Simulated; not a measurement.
AgB: relaxing a made-up structure. The structure is orthorhombic, space group Imma (No. 74). Conventional cell: a = 3.110 Å, b = 6.223 Å, c = 6.008 Å, α = 90.00°, β = 90.00°, γ = 90.00°. Nearest to Ag lie 6 B at 2.31 to 2.55 Å. Nearest to B lie 2 B at 1.61 Å and 6 Ag at 2.31 to 2.55 Å. Farther neighbours are not listed. The calculation used DFT, PBE, plane-wave PAW, files of the set soft_1, scalar-relativistic, no spin, cell and ions relaxed at zero pressure; PAW set soft_1 (and 1 further level or step), with cutoff 420 eV, 4×9×6 k-mesh, Fermi-Dirac occupations, smearing width 0.05 eV, PAW set soft 1 in one of its runs. The space group, relaxed is Imma, the conventional cell is a = 3.110, b = 6.223, c = 6.008 Å; α = 90.0°, β = 90.0°, γ = 90.0° and the volume per atom is 14.54 Å³ (guess 11.06). It took 2 runs, 64 s in all on 4 threads of Intel Xeon Platinum 8375C at 2.90GHz (Ice Lake), shared host (the runs of this entry). AgB relaxes to Imma with a = 3.110, b = 6.223 and c = 6.008 Å. The guessed volume was 24 % too small. Bands cross the Fermi level, so it is a metal or semimetal at this level. The runs have no spin, and magnetism wasn't tested.

AgB: relaxing a made-up structure. Symmetry: R-3m, No. 166, trigonal system. Conventional cell: a = 3.008 Å, b = 3.008 Å, c = 19.121 Å, α = 90.00°, β = 90.00°, γ = 120.00°. Nearest to Ag lie 6 B at 2.66 Å and 3 Ag at 2.91 Å. Nearest to B lie 3 B at 1.74 Å and 6 Ag at 2.66 Å. Farther neighbours are not listed. The calculation used DFT, PBE, plane-wave PAW, files of the set soft_1, scalar-relativistic, no spin, cell and ions relaxed at zero pressure; PAW set soft_1 (and 1 further level or step), with cutoff 420 eV, 12×12×12 k-mesh, Fermi-Dirac occupations, smearing width 0.05 eV, PAW set soft 1 in one of its runs. The space group, relaxed is R-3m and the conventional cell is a = 3.008, b = 3.008, c = 19.121 Å; α = 90.0°, β = 90.0°, γ = 120.0°. The volume per atom is 12.48 Å³ (guess 11.79). It took 2 runs, 35 s in all on 4 threads of Intel Xeon Platinum 8375C at 2.90GHz (Ice Lake), shared host (the runs of this entry). AgB relaxes to R-3m with a = 3.008, b = 3.008 and c = 19.121 Å. The guessed volume was 6 % too small. Bands cross the Fermi level, so it is a metal or semimetal at this level. The runs have no spin, and magnetism wasn't tested.

[Hosts, paths, dates, database ids (printed as entryN), source tags and the programs' standing remarks are cut or masked in the printed files.]
